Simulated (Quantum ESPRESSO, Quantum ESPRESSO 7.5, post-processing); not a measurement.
# 1T-MnCl2, 1 layer: solver and mixing choices

Aim: which eigensolver and mixing brings 1T-MnCl2, 1 layer to self-consistency fastest, and whether the result stays the same.

Program: Quantum ESPRESSO 7.5. Level of theory: plane-wave DFT, PBE, PseudoDojo norm-conserving pseudopotentials. Results are calculated unless marked as measured.

Most raw output is cut from this account.

### 1. The starting structure

The cell holds 3 atoms: 2 Cl and 1 Mn. Its edges and angles: a = 3.720 Å, b = 3.720 Å, c = 18.959 Å, α = 90.0°, β = 90.0°, γ = 120.0°. It derives from MnCl2. Vacuum lies along c.

### 2. Ground state: david, local-TF mixing, beta 0.4, history 8

The first run is the reference of the series.

c0.in reads:

```
&control
  prefix = 'c0'
  outdir = './out'
  pseudo_dir = './pseudo'
  calculation = 'scf'
  tprnfor = .true.
/
&system
  ibrav = 0
  nat = 3
  ntyp = 2
  ecutwfc = 84
  ecutrho = 336
  occupations = 'smearing'
  smearing = 'fd'
  degauss = 0.004
  assume_isolated = 'esm'
  esm_bc = 'bc1'
  nspin = 2
  starting_magnetization(2) = 0.67
/
&electrons
  conv_thr = 1e-07
  mixing_beta = 0.4
  electron_maxstep = 80
  mixing_mode = 'local-TF'
  diagonalization = 'david'
  mixing_ndim = 8
/
ATOMIC_SPECIES
  Cl  35.4500  Cl.dojo-sr-pbe-0.4.1-standard.upf
  Mn  54.9380  Mn.dojo-sr-pbe-0.4.1-standard.upf
CELL_PARAMETERS angstrom
  3.72000000000000 0.00000000000000 0.00000000000000
  -1.86000000000000 3.22161450207811 0.00000000000000
  0.00000000000000 0.00000000000000 18.95873454046228
ATOMIC_POSITIONS crystal
  Cl  0.666666666667 0.333333333333 -0.051657839722
  Mn  0.000000000000 0.000000000000 0.000000000000
  Cl  0.333333333333 0.666666666667 0.051657839722
K_POINTS automatic
  6 6 1 0 0 0
```

Launch:

```console
> OMP_NUM_THREADS=1 mpirun -n 4 pw.x -nk 2 -in c0.in > c0.out
```

Run time: 2.2 min. Hardware: 4 MPI ranks of Intel Xeon Platinum 8259CL at 2.50GHz (Skylake/Cascade Lake), shared host; peak memory 0.7 GiB; 8.7 min of CPU time.

Read from the output:

| Property | Result |
| --- | --- |
| free energy | -3858.4832 eV |
| Fermi energy | -4.544 eV |
| magnetization | 5 μB |
| absolute magnetization | 5 μB |
| site moments | 0.1487, 4.166, 0.1487 μB |
| vacuum line at the lower end of the cell, over the Fermi level | 4.544 eV |
| vacuum line at the upper end of the cell, over the Fermi level | 4.544 eV |

Electrostatic potential energy of an electron; zero at the Fermi level. Potential energy, planar mean against z:

| z (Å) | potential energy, planar mean (eV) |
| --- | --- |
| -9 | 4.54 |
| -8 | 4.54 |
| -7 | 4.54 |
| -6 | 4.54 |
| -5 | 4.54 |
| -4 | 4.54 |
| -3 | 4.49 |
| -2 | 3.16 |
| -1 | -12.0 |
| 0 | -15.8 |
| 1 | -12.0 |
| 2 | 3.16 |
| 3 | 4.49 |
| 4 | 4.54 |
| 5 | 4.54 |
| 6 | 4.54 |
| 7 | 4.54 |
| 8 | 4.54 |
| 9 | 4.54 |

The program's own clock; routines nest. Time by routine:

| routine | wall time (s) | calls |
| --- | --- | --- |
| PWSCF | 130.5 | 1 |
| electrons | 128 | 1 |
| c_bands | 93.53 | 22 |
| cegterg | 87.3 | 155 |
| h_psi | 77.15 | 1432 |
| vloc_psi | 70.61 | 1432 |
| fftw | 69.8 | 29362 |
| mix_rho | 18.48 | 22 |
| sum_band | 10.21 | 22 |
| ffts | 8.81 | 2453 |
| v_of_rho | 5.25 | 23 |
| calbec | 3.59 | 1460 |
| h_psi:calbec | 3.47 | 1432 |
| add_vuspsi | 2.74 | 1432 |

The vacuum levels are read from the outermost 0.7 Å of the cell on either side.

The run needed 22 iterations to bring the estimated error under 1e-07 Ry; the largest force on any atom, held or free, is 3.29 eV/Å, so this geometry is far from relaxed and its levels are not those of the real material. The cell keeps a moment of 5.0 μB.

Inside the slab this potential holds the local part of the pseudopotentials, which can be repulsive at the nuclei; only its value in the vacuum has a meaning of its own.

### 3. SCF with pw.x: david, plain mixing, beta 0.4, history 8

c1.in, as its differences from the input of step 2:

```diff
@@ -1,3 +1,3 @@
 &control
-  prefix = 'c0'
+  prefix = 'c1'
   outdir = './out'
@@ -25,3 +25,3 @@
   electron_maxstep = 80
-  mixing_mode = 'local-TF'
+  mixing_mode = 'plain'
   diagonalization = 'david'
```

Launch:

```console
> OMP_NUM_THREADS=1 mpirun -n 4 pw.x -nk 2 -in c1.in > c1.out
```

Run time: 88 s. Hardware: 4 MPI ranks; peak memory 0.7 GiB; 5.8 min of CPU time.

Read from the output:

- Fermi energy: -4.542 eV
- vacuum line at the lower end of the cell, over the Fermi level: 4.542 eV
- vacuum line at the upper end of the cell, over the Fermi level: 4.542 eV

The program's own clock; routines nest. Time by routine:

| routine | wall time (s) | calls |
| --- | --- | --- |
| PWSCF | 87.01 | 1 |
| electrons | 84.55 | 1 |
| c_bands | 70.49 | 19 |
| cegterg | 63.54 | 133 |
| h_psi | 56.13 | 1223 |
| fftw | 51.23 | 22521 |
| vloc_psi | 51 | 1223 |
| sum_band | 8.55 | 19 |
| v_of_rho | 4.15 | 20 |
| calbec | 2.82 | 1251 |
| h_psi:calbec | 2.7 | 1223 |
| add_vuspsi | 2.18 | 1223 |
| init_run | 1.68 | 1 |
| fft | 1.53 | 395 |

Counted from each run's own zero (the Fermi level), the vacuum level differs from the first run's by -2 meV.

### 4. SCF with pw.x: david, plain mixing, beta 0.7, history 8

c2.in, as its differences from the input of step 3:

```diff
@@ -1,3 +1,3 @@
 &control
-  prefix = 'c1'
+  prefix = 'c2'
   outdir = './out'
@@ -23,3 +23,3 @@
   conv_thr = 1e-07
-  mixing_beta = 0.4
+  mixing_beta = 0.7
   electron_maxstep = 80
```

Launch:

```console
> OMP_NUM_THREADS=1 mpirun -n 4 pw.x -nk 2 -in c2.in > c2.out
```

Run time: 1.9 min. Hardware: 4 MPI ranks; peak memory 0.76 GiB.

The program's own clock; routines nest. Time by routine:

| routine | wall time (s) | calls |
| --- | --- | --- |
| PWSCF | 115.7 | 1 |
| electrons | 113.3 | 1 |
| c_bands | 98.2 | 20 |
| cegterg | 91.1 | 140 |
| h_psi | 79.99 | 1492 |
| vloc_psi | 73.04 | 1492 |
| fftw | 70.76 | 31492 |
| sum_band | 9.26 | 20 |
| v_of_rho | 4.45 | 21 |
| calbec | 3.8 | 1520 |
| h_psi:calbec | 3.7 | 1492 |
| add_vuspsi | 2.9 | 1492 |
| init_run | 1.64 | 1 |
| fft | 1.6 | 414 |

Counted from each run's own zero (the Fermi level), the vacuum level differs from the first run's by -1 meV.

### 5. Self-consistent run: david, TF mixing, beta 0.4, history 8

c3.in, as its differences from the input of step 4:

```diff
@@ -1,3 +1,3 @@
 &control
-  prefix = 'c2'
+  prefix = 'c3'
   outdir = './out'
@@ -23,5 +23,5 @@
   conv_thr = 1e-07
-  mixing_beta = 0.7
+  mixing_beta = 0.4
   electron_maxstep = 80
-  mixing_mode = 'plain'
+  mixing_mode = 'TF'
   diagonalization = 'david'
```

Launch:

```console
> OMP_NUM_THREADS=1 mpirun -n 4 pw.x -nk 2 -in c3.in > c3.out
```

Elapsed: 2.6 min, on 4 MPI ranks; peak memory 0.76 GiB.

Read from the output:

```
Fermi energy                                                   : -4.544 eV
site moments                                                   : 0.1488, 4.166, 0.1488 μB
vacuum line at the lower end of the cell, over the Fermi level : 4.544 eV
vacuum line at the upper end of the cell, over the Fermi level : 4.544 eV
```

The program's own clock; routines nest. Time by routine:

| routine | wall time (s) | calls |
| --- | --- | --- |
| PWSCF | 157.2 | 1 |
| electrons | 154.9 | 1 |
| c_bands | 127.6 | 37 |
| cegterg | 114.1 | 260 |
| h_psi | 100.9 | 2040 |
| fftw | 93.47 | 40839 |
| vloc_psi | 92.16 | 2040 |
| sum_band | 16.36 | 37 |
| v_of_rho | 8.17 | 38 |
| calbec | 4.74 | 2068 |
| h_psi:calbec | 4.65 | 2040 |
| add_vuspsi | 3.7 | 2040 |
| fft | 2.76 | 737 |
| init_us_2 | 2.6 | 532 |

Counted from each run's own zero (the Fermi level), the vacuum level differs from the first run's by +0 meV.

### 6. Self-consistent run: david, local-TF mixing, beta 0.7, history 8

c4.in, as its differences from the input of step 5:

```diff
@@ -1,3 +1,3 @@
 &control
-  prefix = 'c3'
+  prefix = 'c4'
   outdir = './out'
@@ -23,5 +23,5 @@
   conv_thr = 1e-07
-  mixing_beta = 0.4
+  mixing_beta = 0.7
   electron_maxstep = 80
-  mixing_mode = 'TF'
+  mixing_mode = 'local-TF'
   diagonalization = 'david'
```

Launch:

```console
> OMP_NUM_THREADS=1 mpirun -n 4 pw.x -nk 2 -in c4.in > c4.out
```

Run time: 1.9 min. Hardware: 4 MPI ranks; peak memory 0.69 GiB; 7.5 min of CPU time.

Read from the output:

* Fermi energy: -4.543 eV
* vacuum line at the lower end of the cell, over the Fermi level: 4.543 eV
* vacuum line at the upper end of the cell, over the Fermi level: 4.543 eV

The program's own clock; routines nest. Time by routine:

| routine | wall time (s) | calls |
| --- | --- | --- |
| PWSCF | 112.6 | 1 |
| electrons | 110.2 | 1 |
| c_bands | 75.15 | 23 |
| cegterg | 66.16 | 161 |
| h_psi | 58.83 | 1300 |
| fftw | 54.89 | 23939 |
| vloc_psi | 53.52 | 1300 |
| mix_rho | 19.08 | 23 |
| sum_band | 10.3 | 23 |
| ffts | 9.01 | 2610 |
| v_of_rho | 5.15 | 24 |
| calbec | 2.88 | 1328 |
| h_psi:calbec | 2.78 | 1300 |
| add_vuspsi | 2.27 | 1300 |

Counted from each run's own zero (the Fermi level), the vacuum level differs from the first run's by -1 meV.

### 7. Self-consistent run: david, local-TF mixing, beta 0.2, history 8

c5.in, as its differences from the input of step 6:

```diff
@@ -1,3 +1,3 @@
 &control
-  prefix = 'c4'
+  prefix = 'c5'
   outdir = './out'
@@ -23,3 +23,3 @@
   conv_thr = 1e-07
-  mixing_beta = 0.7
+  mixing_beta = 0.2
   electron_maxstep = 80
```

Launch:

```console
> OMP_NUM_THREADS=1 mpirun -n 4 pw.x -nk 2 -in c5.in > c5.out
```

Elapsed: 2.9 min, on 4 MPI ranks; peak memory 0.74 GiB; 12 min of CPU time.

Numbers from this step:

| Quantity | Value |
| --- | --- |
| site moments | 0.1487, 4.166, 0.1487 μB |

The program's own clock; routines nest. Time by routine:

| routine | wall time (s) | calls |
| --- | --- | --- |
| PWSCF | 175.5 | 1 |
| electrons | 173.1 | 1 |
| c_bands | 115.8 | 37 |
| cegterg | 105.9 | 259 |
| h_psi | 94.22 | 1824 |
| fftw | 88.02 | 38107 |
| vloc_psi | 85.99 | 1824 |
| mix_rho | 31.5 | 37 |
| sum_band | 16.47 | 37 |
| ffts | 14.96 | 4258 |
| v_of_rho | 8.21 | 38 |
| calbec | 4.43 | 1852 |
| h_psi:calbec | 4.34 | 1824 |
| add_vuspsi | 3.47 | 1824 |

Counted from each run's own zero (the Fermi level), the vacuum level differs from the first run's by -0 meV.

### 8. SCF with pw.x: david, local-TF mixing, beta 0.4, history 4

c6.in, as its differences from the input of step 7:

```diff
@@ -1,3 +1,3 @@
 &control
-  prefix = 'c5'
+  prefix = 'c6'
   outdir = './out'
@@ -23,3 +23,3 @@
   conv_thr = 1e-07
-  mixing_beta = 0.2
+  mixing_beta = 0.4
   electron_maxstep = 80
@@ -27,3 +27,3 @@
   diagonalization = 'david'
-  mixing_ndim = 8
+  mixing_ndim = 4
 /
```

Launch:

```console
> OMP_NUM_THREADS=1 mpirun -n 4 pw.x -nk 2 -in c6.in > c6.out
```

Run time: 1.9 min. Hardware: 4 MPI ranks; peak memory 0.71 GiB; 7.6 min of CPU time.

Numbers from this step:

| Property | Result |
| --- | --- |
| Fermi energy | -4.547 eV |
| vacuum line at the lower end of the cell, over the Fermi level | 4.547 eV |
| vacuum line at the upper end of the cell, over the Fermi level | 4.547 eV |

The program's own clock; routines nest. Time by routine:

| routine | wall time (s) | calls |
| --- | --- | --- |
| PWSCF | 114 | 1 |
| electrons | 111.7 | 1 |
| c_bands | 80.51 | 21 |
| cegterg | 73.7 | 148 |
| h_psi | 65.12 | 1368 |
| vloc_psi | 59.31 | 1368 |
| fftw | 59.12 | 26179 |
| mix_rho | 16.45 | 21 |
| sum_band | 9.33 | 21 |
| ffts | 7.83 | 2320 |
| v_of_rho | 5.15 | 22 |
| calbec | 3.14 | 1396 |
| h_psi:calbec | 3.05 | 1368 |
| add_vuspsi | 2.47 | 1368 |

Counted from each run's own zero (the Fermi level), the vacuum level differs from the first run's by +3 meV.

### 9. SCF with pw.x: cg, local-TF mixing, beta 0.4, history 8

c7.in, as its differences from the input of step 8:

```diff
@@ -1,3 +1,3 @@
 &control
-  prefix = 'c6'
+  prefix = 'c7'
   outdir = './out'
@@ -26,4 +26,4 @@
   mixing_mode = 'local-TF'
-  diagonalization = 'david'
-  mixing_ndim = 4
+  diagonalization = 'cg'
+  mixing_ndim = 8
 /
```

Launch:

```console
> OMP_NUM_THREADS=1 mpirun -n 4 pw.x -nk 2 -in c7.in > c7.out
```

Wall time 93 s (4 MPI ranks); peak memory 0.73 GiB; 6.2 min of CPU time.

Numbers from this step:

| Item | Value |
| --- | --- |
| Fermi energy | -4.543 eV |
| site moments | 0.1488, 4.166, 0.1488 μB |
| vacuum line at the lower end of the cell, over the Fermi level | 4.543 eV |
| vacuum line at the upper end of the cell, over the Fermi level | 4.543 eV |

The program's own clock; routines nest. Time by routine:

| routine | wall time (s) | calls |
| --- | --- | --- |
| PWSCF | 92.05 | 1 |
| electrons | 89.69 | 1 |
| c_bands | 66.43 | 16 |
| h_psi | 56.27 | 6103 |
| ccgdiagg | 52.25 | 112 |
| hs_1psi | 45.05 | 5991 |
| vloc_psi | 44.45 | 6103 |
| fftw | 43.15 | 18366 |
| mix_rho | 12.02 | 16 |
| wfcrot | 12 | 112 |
| calbec | 9.06 | 12122 |
| sum_band | 7.16 | 16 |
| add_vuspsi | 6.3 | 6103 |
| ffts | 5.64 | 1659 |

Counted from each run's own zero (the Fermi level), the vacuum level differs from the first run's by -1 meV.

### 10. SCF with pw.x: ppcg, local-TF mixing, beta 0.4, history 8

c8.in, as its differences from the input of step 9:

```diff
@@ -1,3 +1,3 @@
 &control
-  prefix = 'c7'
+  prefix = 'c8'
   outdir = './out'
@@ -26,3 +26,3 @@
   mixing_mode = 'local-TF'
-  diagonalization = 'cg'
+  diagonalization = 'ppcg'
   mixing_ndim = 8
```

Launch:

```console
> OMP_NUM_THREADS=1 mpirun -n 4 pw.x -nk 2 -in c8.in > c8.out
```

The job ended after 0.79 s (4 MPI ranks; peak memory 0.09 GiB).

The input was rejected at the start.

The fault put into the input: an eigensolver that this release has dropped (electrons.diagonalization = "ppcg").

The message: “iosys (1): PPCG diagonalization not supported anymore (Dec. 2024)”. This release no longer has that solver; david, paro or rmm-davidson serve.

### 11. Ground state: paro, local-TF mixing, beta 0.4, history 8

c9.in, as its differences from the input of step 10:

```diff
@@ -1,3 +1,3 @@
 &control
-  prefix = 'c8'
+  prefix = 'c9'
   outdir = './out'
@@ -26,3 +26,3 @@
   mixing_mode = 'local-TF'
-  diagonalization = 'ppcg'
+  diagonalization = 'paro'
   mixing_ndim = 8
```

Launch:

```console
> OMP_NUM_THREADS=1 mpirun -n 4 pw.x -nk 2 -in c9.in > c9.out
```

Elapsed: 4.1 min, on 4 MPI ranks; peak memory 0.71 GiB; 17 min of CPU time.

The program's own clock; routines nest. Time by routine:

| routine | wall time (s) | calls |
| --- | --- | --- |
| PWSCF | 247.1 | 1 |
| electrons | 244.6 | 1 |
| c_bands | 224 | 14 |
| paro_k | 171.5 | 98 |
| h_psi | 143.5 | 4144 |
| vloc_psi | 128.4 | 4144 |
| fftw | 117.9 | 51310 |
| mix_rho | 10.65 | 14 |
| calbec | 8.6 | 4172 |
| h_psi:calbec | 8.51 | 4144 |
| sum_band | 6.32 | 14 |
| add_vuspsi | 6.07 | 4144 |
| ffts | 5.08 | 1449 |
| v_of_rho | 3.37 | 15 |

Counted from each run's own zero (the Fermi level), the vacuum level differs from the first run's by -1 meV.

### 12. Self-consistent run: rmm-davidson, local-TF mixing, beta 0.4, history 8

c10.in, as its differences from the input of step 11:

```diff
@@ -1,3 +1,3 @@
 &control
-  prefix = 'c9'
+  prefix = 'c10'
   outdir = './out'
@@ -26,3 +26,3 @@
   mixing_mode = 'local-TF'
-  diagonalization = 'paro'
+  diagonalization = 'rmm-davidson'
   mixing_ndim = 8
```

Launch:

```console
> OMP_NUM_THREADS=1 mpirun -n 4 pw.x -nk 2 -in c10.in > c10.out
```

Run time: 84 s. Hardware: 4 MPI ranks; peak memory 0.73 GiB.

The program's own clock; routines nest. Time by routine:

| routine | wall time (s) | calls |
| --- | --- | --- |
| PWSCF | 83.51 | 1 |
| electrons | 81.17 | 1 |
| c_bands | 53.26 | 18 |
| h_psi | 44.34 | 917 |
| fftw | 41.5 | 18232 |
| vloc_psi | 40.36 | 917 |
| crmmdiagg | 23.6 | 91 |
| mix_rho | 15.2 | 18 |
| wfcrot | 10.85 | 98 |
| sum_band | 8.1 | 18 |
| ffts | 7.12 | 2083 |
| v_of_rho | 4.29 | 19 |
| calbec | 2.23 | 945 |
| h_psi:calbec | 2.12 | 917 |

Counted from each run's own zero (the Fermi level), the vacuum level differs from the first run's by -1 meV.

### 13. The series side by side

All levels:

| level | vacuum level over the Fermi level (eV) | its change from the first (meV) | energy from the first (meV an atom) | SCF iterations | wall time (s) | peak memory (GiB) | CPU time (s) |
| --- | --- | --- | --- | --- | --- | --- | --- |
| david, local-TF mixing, beta 0.4, history 8 | 4.544 | 0 | 0 | 22 | 131.3 | 0.7 | 523.9 |
| david, plain mixing, beta 0.4, history 8 | 4.542 | -1.9 | -3.63e-4 | 19 | 87.81 | 0.7 | 350 |
| david, plain mixing, beta 0.7, history 8 | 4.542 | -1.2 | -4.08e-4 | 20 | 116.5 | 0.76 | 464.6 |
| david, TF mixing, beta 0.4, history 8 | 4.544 | 0.1 | -4.08e-4 | 37 | 158 | 0.76 | 630.6 |
| david, local-TF mixing, beta 0.7, history 8 | 4.543 | -0.7 | -2.72e-4 | 23 | 113.4 | 0.69 | 452.2 |
| david, local-TF mixing, beta 0.2, history 8 | 4.543 | -0.1 | -5.44e-4 | 37 | 176.3 | 0.74 | 703.9 |
| david, local-TF mixing, beta 0.4, history 4 | 4.547 | 3.4 | -4.54e-4 | 21 | 114.8 | 0.71 | 457.8 |
| cg, local-TF mixing, beta 0.4, history 8 | 4.543 | -0.8 | -5.90e-4 | 16 | 92.85 | 0.73 | 370.1 |
| paro, local-TF mixing, beta 0.4, history 8 | 4.543 | -0.8 | -5.44e-4 | 14 | 247.9 | 0.71 | 990.3 |
| rmm-davidson, local-TF mixing, beta 0.4, history 8 | 4.543 | -0.7 | -6.35e-4 | 18 | 84.4 | 0.73 | 336 |

### 14. What came out

```
fastest                            : rmm-davidson, local-TF mixing, beta 0.4, history 8: 84 s, 18 iterations
slowest that converged             : paro, local-TF mixing, beta 0.4, history 8: 4.1 min, 14 iterations
fewest iterations                  : paro, local-TF mixing, beta 0.4, history 8: 14
largest change of the vacuum level : 3 meV
```

**Reading.** The fastest choice is rmm-davidson, local-TF mixing, beta 0.4, history 8: 84 s, 18 iterations. The converged runs took 14 to 37 iterations and agree within 5 meV in the vacuum level; counts also move with the parallel layout and the random start, so differences of a few iterations rank nothing. Refused or stopped by an error: ppcg, local-TF mixing, beta 0.4, history 8. The sheet is magnetic and may have a gap, in which case the Fermi level sits where the smearing puts it. The times come from a shared host and are rough. Peak memory is sampled during the run and can miss the peak. The geometry is as built, not relaxed.

[Logs are printed without paths, hosts, clocks, repeated set-up lines and the standing remarks that a program may print on its own settings, such as how far it seeks lower states.]

[Hosts, paths, dates, database ids (printed as entryN), source tags and the programs' standing remarks are cut or masked in the printed files.]

[Maps of the electrostatic potential energy from the unnamed code leave out the sawtooth potential of an applied field or a dipole correction, so their vacuum need not be flat; planar profiles and work functions include it.]
